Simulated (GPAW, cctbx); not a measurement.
## By hand: from a DFT structure factor to an extinction distance in NbRu3

NbRu3, Pm-3m (no. 221), a = 3.8898 Å, b = 3.8898 Å, c = 3.8898 Å, α = 90.00°, β = 90.00°, γ = 90.00°.

```
atom  mult.  x    y    z
 Ru1      3  0  1/2  1/2
 Nb1      1  0    0    0
```

The structure was built from the Cu3Au structure type, with a starting volume within about 10 % of a database entry's, and then relaxed; it need not be the stable form.

A DFT run (GPAW, PBE, 450 eV, 6×6×6 k-points, Fermi–Dirac width 0.1 eV) gives the static X-ray structure factor of 111 as 131.697 e for the conventional cell; superposed free atoms give 132.509 e. **Problem.** Find the Fourier component V of the crystal potential and the two-beam extinction distance at 200 kV in both cases, then the holographic phase shift per nanometre.

## 1. Geometry

The cell volume is Ω = 58.85 Å³ and d(111) = 2.2458 Å, so g = 1/d = 0.4453 Å⁻¹.

## 2. The nuclei

Electrons feel nuclei as well as electrons, so the nuclear charges are summed with the same phases.

Phase sums Σ exp(2πi h·x), turned so that the total is real and positive: Ru +3.000, Nb +1.000. Then F_Z = 44 × (+3.000) + 41 × (+1.000) = 173.00 e. The electron term has the same sign for this reflection.

## 3. Mott–Bethe

Poisson's equation, term by term, gives V = (e/4πε₀)(F_Z − F)/(πΩg²), with e/4πε₀ = 14.3996 V Å.

The prefactor is 14.3996 × 2.2458²/(π × 58.85) = 0.39279 V per electron. Free atoms: (173.00 − 132.509) × 0.39279 = 15.905 V. Crystal: (173.00 − 131.697) × 0.39279 = 16.224 V. F changes by -0.61 % and V by +2.0 %: the same 0.81 e is measured against F_Z − F = 40.5 e in place of F = 132.5 e.

## 4. Extinction distance

In the two-beam case ξ = 1/(λU) with U = 2γm₀eV/h², that is ξ = 150.41 V Å²/(γλV).

At 200 kV, λ = 0.02508 Å and γ = 1.3914. Free atoms: ξ = 271 Å. Crystal: ξ = 266 Å. The thickness fringes go as sin²(πt/ξ), so the two patterns slip by a quarter of a period when t|1/ξ₁ − 1/ξ₀| = 1/4, at t ≈ 338 nm. Thermal motion, absorption and many-beam coupling, left out here, change a real pattern.

## 5. Phase shift

A slab run (normal [001], unrelaxed) gives a mean inner potential of 28.46 V; free atoms give 31.62 V. The phase shift is φ = C_E V₀ t, with C_E = (2π/λE)(E + m₀c²)/(E + 2m₀c²).

C_E = 7.288 × 10⁻³ rad/(V nm). The shift is 0.2074 rad/nm in the crystal and 0.2305 rad/nm for free atoms. A sample 50 nm thick gives φ = 10.37 rad; read with the free-atom value it would seem 45.0 nm thick.

## 6. Answer

V(111) is 16.22 V against 15.90 V, and ξ is 266 against 271 Å. The phase shift is 0.207 rad/nm, and free atoms would misjudge a thickness by -10 %. Limits: static atoms, two beams.

Wall times in the study that this comes from, which may hold more runs than are used here (NbRu3), on shared hosts:

| program | run | level | atoms | k-mesh | cutoff | hardware | wall time |
| --- | --- | --- | --- | --- | --- | --- | --- |
| GPAW | relaxation | PBE | 4 | 5×5×5 | 570 eV | 4 MPI ranks of Arm Neoverse N1 | 40 s |
| GPAW | SCF and density | PBE | 4 | 6×6×6 | 450 eV | 4 MPI ranks of Arm Neoverse N1 | 17 s |
| cctbx | structure factors | – | – | – | – | 1 thread of Arm Neoverse N1 | 0.43 s |
| GPAW | slab of the crystal | PBE | – | 5×5×1 | 450 eV | 4 MPI ranks of Arm Neoverse N1 | 2.5 min |

Each time is that of one step. Some steps read the files of earlier runs, which need not all be listed here.

[Outputs are excerpts: Python notices, other lines and further rows are left out; steps that failed or that the build refused (PBEsol, TPSS) are not shown.]

[Logs are printed without paths, hosts, clocks, repeated set-up lines and the standing remarks that a program may print on its own settings, such as how far it seeks lower states.]
